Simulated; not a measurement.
Records of electronic-structure calculations.

## ZnPIrO, from a guessed structure to a relaxed one

Symmetry: R-3m, No. 166, trigonal system. Conventional cell: a = 3.834 Å, b = 3.834 Å, c = 25.234 Å, α = 90.00°, β = 90.00°, γ = 120.00°. Ir has 4 O at 2.11 to 2.36 Å and 3 P at 2.35 Å nearest. Nearest to Zn lie 4 P at 2.54 to 2.67 Å and 3 Zn at 2.63 Å. Nearest to P lie 3 Ir at 2.35 Å and 4 Zn at 2.54 to 2.67 Å. Nearest to O lie 4 Ir at 2.11 to 2.36 Å. Farther neighbours and most contacts between anions are not listed.

```
method               : DFT, PBE, plane-wave PAW, files of the set soft_1, scalar-relativistic, no spin, cell and ions relaxed at zero pressure; PAW set soft_1 (and 1 further level or step)
program              : unnamed code
settings of one run  : cutoff 420 eV, 8×8×8 k-mesh, Fermi-Dirac occupations, smearing width 0.05 eV, PAW set soft 1
cost                 : 2 runs, 75 s in all on 4 threads of Intel Xeon 6975P-C (Granite Rapids), shared host (the runs of this entry)
notes                : This run has no spin polarisation, although Ir can carry a moment. Bands cross the Fermi level, so it is a metal or semimetal at this level. Spin-orbit coupling is left out, which can matter for elements this heavy. The runs have no spin, and magnetism wasn’t tested.
space group, relaxed : R-3m
conventional cell    : a = 3.834, b = 3.834, c = 25.234 Å; α = 90.0°, β = 90.0°, γ = 120.0°
volume per atom      : 13.39 Å³ (guess 13.56)
```

ZnPIrO relaxes to R-3m with a = 3.834, b = 3.834 and c = 25.234 Å. The guessed volume was near the relaxed one.

[Logs are printed without paths, hosts, clocks, repeated set-up lines and the standing remarks that a program may print on its own settings, such as how far it seeks lower states.]

[Hosts, paths, dates, database ids (printed as entryN), source tags and the programs' standing remarks are cut or masked in the printed files.]
